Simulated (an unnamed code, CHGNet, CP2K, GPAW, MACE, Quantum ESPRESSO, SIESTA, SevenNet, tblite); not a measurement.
# Codes compared on random packing of Ge16S84 (at. %) (83 atoms)

How near do other programs and methods come to a plane-wave reference for random packing of Ge16S84 (at. %) (83 atoms)? A plane-wave run serves as the reference.

Method: Kohn-Sham DFT, PBE, SSSP efficiency 1.3.0 pseudopotentials, plane waves, in Quantum ESPRESSO 7.5.

### 1. The structure

The cell holds 83 atoms: 13 Ge and 70 S. Its edges and angles: a = 12.944 Å, b = 12.944 Å, c = 12.944 Å, α = 90.0°, β = 90.0°, γ = 90.0°. 83 atoms (13 Ge, 70 S) packed at random in a cube at 2.44 g/cm³ and pushed apart as soft spheres; a start for melting by ab initio MD, not an equilibrated structure. Then every atom was moved at random, 0.03 Å r.m.s. a Cartesian component.

### 2. Reference: Quantum ESPRESSO, plane waves

File pw.in:

```
&control
  calculation = 'scf'
  pseudo_dir = './pseudo'
  outdir = './tmp'
  disk_io = 'none'
  tprnfor = .true.
  tstress = .true.
/
&system
  ibrav = 0
  nat = 83
  ntyp = 2
  ecutwfc = 45
  ecutrho = 360
  nosym = .true.
  occupations = 'smearing'
  smearing = 'fd'
  degauss = 0.003675
/
&electrons
  conv_thr = 4.1e-07
  electron_maxstep = 100
  mixing_beta = 0.4
  mixing_mode = 'plain'
  diagonalization = 'david'
/
ATOMIC_SPECIES
Ge 72.630 Ge.upf
S 32.060 S.upf
CELL_PARAMETERS angstrom
12.94450 0.00000 0.00000
0.00000 12.94450 0.00000
0.00000 0.00000 12.94450
ATOMIC_POSITIONS crystal
Ge 0.28153 0.08734 0.96950
Ge 0.15948 0.74855 0.82765
Ge 0.55773 0.11187 0.30523
Ge 0.57144 0.59363 0.57912
Ge 0.21429 0.35200 0.15525
Ge 0.92901 0.23526 0.29890
Ge 0.32140 0.35235 0.44852
Ge 0.83156 0.78455 0.64114
Ge 0.00406 0.04258 0.95174
Ge 0.43807 0.68624 0.74377
Ge 0.46410 0.15297 0.12334
Ge 0.10970 0.55508 0.55487
[... 67 atom lines left out ...]
S 0.00709 0.90347 0.35470
S 0.11429 0.24421 0.37329
S 0.75270 0.41112 0.99123
S 0.69240 0.80159 0.25211
K_POINTS gamma
```

Command:

```console
$ OMP_NUM_THREADS=1 mpirun -np 4 pw.x -in pw.in > output.txt
```

The log of the run:

```text
Program PWSCF
     gamma-point specific algorithms are used
     one sub-group per band group will be used
     scalapack distributed-memory algorithm (size of sub-group:  2*  2 procs)
     Parallelization info
     sticks:   dense  smooth     PW     G-vecs:    dense   smooth      PW
     Min        4284    2143    536               422060   149175   18660
     Max        4286    2146    537               422070   149182   18665
     Sum       17141    8577   2145              1688263   596713   74653
     bravais-lattice index     =            0
     lattice parameter (alat)  =      24.4616  a.u.
     unit-cell volume          =   14637.0124 (a.u.)^3
     number of atoms/cell      =           83
     number of atomic types    =            2
[... lines left out ...]
     scf convergence threshold =      4.1E-07
[... lines left out ...]
     number of k points=     1  Fermi-Dirac smearing, width (Ry)=  0.0037
[... lines left out ...]
     total energy              =   -4456.69575789 Ry
[... lines left out ...]
     total energy              =   -4452.87637603 Ry
[... lines left out ...]
     total energy              =   -4457.62665630 Ry
[... lines left out ...]
     c_bands:  1 eigenvalues not converged
[... lines left out ...]
     total energy              =   -4458.97777724 Ry
[... lines left out ...]
     total energy              =   -4458.97777724 Ry
[... lines left out ...]
          k = 0.0000 0.0000 0.0000 ( 37327 PWs)   bands (ev):
   -22.0605 -22.0535 -22.0281 -21.9947 -21.9918 -21.7493 -21.7469 -21.7119
   -21.6911 -21.6887 -21.6293 -21.6155 -21.6008 -21.5895 -21.5870 -21.5612
   -21.5607 -21.5568 -21.5513 -21.5425 -21.4123 -21.4037 -21.4037 -21.3934
[...]
5.0232   5.0521   5.0626   5.1098   5.1567   5.2063   5.2566   5.3555
     5.3934   5.4198   5.4770   5.5598   5.5857   5.6058   5.6692   5.7476
     5.7816
     the Fermi energy is     3.6176 ev
!    total energy              =   -4458.97777694 Ry
     estimated scf accuracy    <       0.00000037 Ry
     smearing contrib. (-TS)   =      -0.04834902 Ry
     internal energy E=F+TS    =   -4458.92942792 Ry
     The total energy is F=E-TS. E is the sum of the following terms:
     one-electron contribution =   -2602.20411698 Ry
     hartree contribution      =    1610.34237150 Ry
     xc contribution           =   -1334.37922957 Ry
     ewald contribution        =   -2132.68845288 Ry
     convergence has been achieved in  49 iterations
     Forces acting on atoms (cartesian axes, Ry/au):
     atom    1 type  1   force =     0.04641736    0.01122718   -0.03332028
     atom    2 type  1   force =    -0.00665577   -0.00641784    0.01647384
     atom    3 type  1   force =    -0.00778109   -0.00324575    0.02236748
[...]
atom   82 type  2   force =     0.02606980   -0.02445987   -0.04093117
     atom   83 type  2   force =    -0.08376996    0.03056214   -0.07647008
     Total force =     0.497420     Total SCF correction =     0.001877
     Computing stress (Cartesian axis) and pressure
          total   stress  (Ry/bohr**3)                   (kbar)     P=      -68.25
  -0.00054225   0.00003816  -0.00001842          -79.77        5.61       -2.71
   0.00003816  -0.00039721   0.00004309            5.61      -58.43        6.34
  -0.00001842   0.00004309  -0.00045250           -2.71        6.34      -66.57
     Message from routine punch:
     Nothing written, as per user request (disk_io='none')
```

It took 17 min on 4 MPI ranks of Intel Xeon Platinum 8259CL at 2.50GHz (Skylake/Cascade Lake), shared host; peak memory 6.6 GiB.

Banners, paths, timers and routine set-up lines are dropped from the logs unmarked, and long logs keep their key lines alone; longer cuts are marked.

Numbers from this run:

| Property | Result |
| --- | --- |
| r.m.s. force component | 0.8105 eV/Å |
| longest force | 3.02 eV/Å |
| pressure | -6.826 GPa |

### 3. Local order

Pair distribution functions g(r), in bins of 0.1 Å:

```csv
r (Å),total,S-S,S-Ge,Ge-Ge
2.25,0.00,0.00,0.00,0.00
2.35,0.71,0.88,0.34,0.00
2.45,1.59,1.65,1.57,0.00
2.55,2.54,2.38,3.19,0.00
2.65,1.93,1.61,2.97,0.00
2.75,1.26,1.40,0.74,2.75
2.85,0.99,0.87,1.40,0.00
2.95,0.86,1.05,0.22,2.31
3.05,1.19,1.21,1.22,0.00
3.15,1.62,1.28,2.66,0.00
3.25,0.95,0.93,0.90,1.96
3.35,0.98,1.07,0.84,0.00
3.45,1.14,1.08,1.44,0.00
3.55,1.11,1.23,0.90,0.00
3.65,0.86,1.05,0.28,1.55
3.75,1.07,1.10,1.08,0.00
3.85,1.15,1.09,1.16,2.76
3.95,1.02,1.21,0.61,0.00
4.05,1.13,1.03,1.28,2.52
4.15,0.64,0.69,0.44,1.17
4.25,0.89,0.86,0.83,2.24
4.35,0.90,0.93,0.70,2.16
4.45,0.78,0.71,0.96,1.04
4.55,0.85,0.88,0.73,0.98
4.65,1.02,1.04,0.96,0.94
4.75,0.82,0.87,0.59,1.81
4.85,0.98,1.02,0.89,0.88
4.95,1.18,1.32,0.85,0.84
5.05,1.02,0.94,1.19,1.60
5.15,0.93,0.82,1.22,0.76
5.25,1.16,1.15,1.17,1.48
5.35,1.01,0.77,1.72,0.72
5.45,0.96,0.95,0.89,2.06
5.55,0.96,0.92,1.11,0.67
5.65,0.97,0.99,0.77,2.57
5.75,1.27,1.32,1.15,1.22
5.85,0.97,1.03,0.89,0.00
5.95,1.05,1.01,1.13,1.14
6.05,1.07,0.92,1.50,0.56
6.15,0.91,0.86,1.15,0.00
6.25,1.09,1.04,1.26,0.52
6.35,0.81,0.89,0.66,0.00
6.45,1.11,1.07,1.32,0.00
```

### 4. What was run beside it

The programs:
- CHGNet: machine-learned potential, published weights.
- CP2K 2026.2: Gaussian basis with GTH pseudopotentials and a plane-wave density; labels give functional, basis (MOLOPT sets; SR short-range, UZH the newer set with its own potentials), grid cutoff/relative cutoff and solver (OT: orbital transformation; TRS4, TC2, SIGN: linear-scaling purification with its sparsity filter), or its built-in tight binding.
- GPAW 26.7.0: PAW with atomic orbitals (LCAO), plane waves or a real-space grid of spacing h.
- MACE: machine-learned potential, published weights.
- SIESTA 5.4.2: numerical atomic orbitals, whose automatically made sets are far from complete, with PseudoDojo norm-conserving potentials that we converted to its format (checked against plane waves on the same files for H, C, O, Si, Ge and Ca alone); labels give functional, basis size, energy shift and mesh cutoff.
- SevenNet: machine-learned potential, published weights.
- tblite 0.8.0: extended tight binding, driven from Python.

All use the same cell and atoms; the electronic-structure runs use the same k-mesh, and an electronic temperature of 580 K (0.05 eV) where levels are smeared.

Differences are against the plane-wave reference, forces as r.m.s. over components; share is that over the reference's r.m.s. force, slope the least-squares factor from reference forces to these. Total energies of different programs have different zeros and aren't compared.

```csv
run,"Δ force, r.m.s. (meV/Å)",share (%),slope,Δ pressure (GPa),cores,CPU time,memory (GiB)
reference,-,-,-,-,4,67 min,6.6
CHGNet r2SCAN potential,565,69.7,1.265,-2.37,1,-,-
"CP2K PBE, DZVP-MOLOPT-SR, 350/50 Ry, diagonalisation",56.5,6.97,0.966,0.386,2,-,-
"GPAW PBE, LCAO dzp, h 0.2 Å",128,15.7,0.914,-,1,-,-
"GPAW PBE, LCAO dzp, h 0.2 Å, other mixer settings",127,15.7,0.913,-,1,-,-
"GPAW PBE, LCAO dzp, h 0.28 Å (coarse)",127,15.6,0.914,-,1,-,-
"GPAW PBE, LCAO szp(dzp), h 0.2 Å (coarse)",294,36.2,0.812,-,1,-,-
MACE MPA-0 medium potential,241,29.7,0.952,-0.317,1,-,-
"SIESTA PBE, DZP, shift 0.01 Ry, mesh 300 Ry",181,22.3,0.885,-0.790,2,-,-
SevenNet 0 potential,368,45.4,0.961,-0.924,1,-,-
tblite GFN1-xTB,743,91.6,1.609,-9.34,1,-,-
```

Rows marked coarse were listed beforehand as settings not expected to be converged; some can still land near the reference.

CPU time is summed over cores on a shared host, where runs went side by side, so it is rough. Memory under MPI is the largest rank's times the ranks.

Mean charges by element (e), by run and scheme:

```csv
run,scheme,Ge,S
"CP2K PBE, DZVP-MOLOPT-SR, 350/50 Ry, diagonalisation",Mulliken,+0.31,-0.06
"CP2K PBE, DZVP-MOLOPT-SR, 350/50 Ry, diagonalisation",Hirshfeld,+0.19,-0.04
"SIESTA PBE, DZP, shift 0.01 Ry, mesh 300 Ry",Hirshfeld,+0.19,-0.03
tblite GFN1-xTB,Mulliken,+0.33,-0.06
```

Within one program, basis, potentials and functional, energies share a zero. Each run against its twin at the usual cutoff or grid and solver:

```csv
run,twin,Δ energy (meV/atom),"Δ force, r.m.s. (meV/Å)"
"GPAW PBE, LCAO dzp, h 0.2 Å, other mixer settings","LCAO dzp, h 0.2 Å",2.0e-4,2.89
"GPAW PBE, LCAO dzp, h 0.28 Å","LCAO dzp, h 0.2 Å",195,50.1
```

A second geometry, displaced anew (every atom was moved at random, 0.06 Å r.m.s. a Cartesian component), gives an energy difference that all programs can be tested on. The reference puts it at 6.209 meV/atom.

```csv
run,energy less the first geometry's (meV/atom),error (meV/atom),force share at the second geometry (%)
SevenNet 0 potential,0.5567,-5.65,46.8
CHGNet r2SCAN potential,4.331,-1.88,70.6
"GPAW PBE, LCAO dzp, h 0.2 Å",6.590,0.381,16.6
tblite GFN1-xTB,7.867,1.66,92.5
MACE MPA-0 medium potential,1.472,-4.74,30.4
"SIESTA PBE, DZP, shift 0.01 Ry, mesh 300 Ry",5.696,-0.513,22.9
"GPAW PBE, LCAO dzp, h 0.2 Å, other mixer settings",6.590,0.381,16.2
"GPAW PBE, LCAO dzp, h 0.28 Å",6.747,0.538,16.3
```

### 5. What came out

| Item | Value |
| --- | --- |
| reference r.m.s. force component | 0.810 eV/Å |
| nearest in forces | CP2K PBE, DZVP-MOLOPT-SR, 350/50 Ry, diagonalisation, 7.0 % |
| farthest in forces | tblite GFN1-xTB, 92 % |

The PBE runs in local orbitals, coarse settings apart, differ by 7.0 % (CP2K PBE, DZVP-MOLOPT-SR, 350/50 Ry, diagonalisation) to 22 % (SIESTA PBE, DZP, shift 0.01 Ry, mesh 300 Ry); basis, grid and potentials can all enter. Tight binding differs by 92 % (tblite GFN1-xTB); it is another model, with fitted parameters of its own, and the xTB methods hold dispersion. Machine-learned potentials differ by 30 % (MACE MPA-0 medium potential) to 70 % (CHGNet r2SCAN potential); they were trained on other programs' data, some at another functional. Runs with settings chosen to be coarse differ by 16 % (GPAW PBE, LCAO dzp, h 0.28 Å) to 36 % (GPAW PBE, LCAO szp(dzp), h 0.2 Å), their programs' other errors included. SIESTA PBE, DZP, shift 0.01 Ry, mesh 300 Ry softens the forces by a factor of 0.89 while following their directions (correlation 0.977). Charges hang on model, scheme and program or settings: among these rows the mean for Ge runs from +0.19 to +0.33 e. The energy difference between the two geometries, 6.21 meV/atom in the reference, is met best by GPAW PBE, LCAO dzp, h 0.2 Å (+0.381) and GPAW PBE, LCAO dzp, h 0.2 Å, other mixer settings (+0.381) and worst by SevenNet 0 potential (-5.65). In the reference: levels near the Fermi energy are neither full nor empty under the smearing, so no gap is quoted. Periodic xTB results under one method name differ between programs and library versions. The potentials hold different valence shells: 602 electrons in the reference, 472 in GPAW and 472 in CP2K with DZVP-MOLOPT-SR; this bears on differences. GPAW's setups keep the filled d shell of Ge in the core. The reference's pressure holds the uncorrected Pulay stress of its 45 Ry basis, so small pressure differences, and their order, may be the reference's own error. Machine-learned potentials mimic data converged in k, so the reference's own k-point error enters their differences. The reference's pressure of -6.8 GPa belongs to a cell and atoms that aren't relaxed at this level. The electronic-structure runs sample only Γ, in a cell whose shortest periodic width is 13 Å, which is coarse for a cell with partly filled levels.

[Also dropped from logs without a mark: logging warnings of Python, and SIESTA's first energy breakdown and zero terms.]

[Logs are printed without paths, hosts, clocks, repeated set-up lines and the standing remarks that a program may print on its own settings, such as how far it seeks lower states.]

[Hosts, paths, dates, database ids (printed as entryN), source tags and the programs' standing remarks are cut or masked in the printed files.]
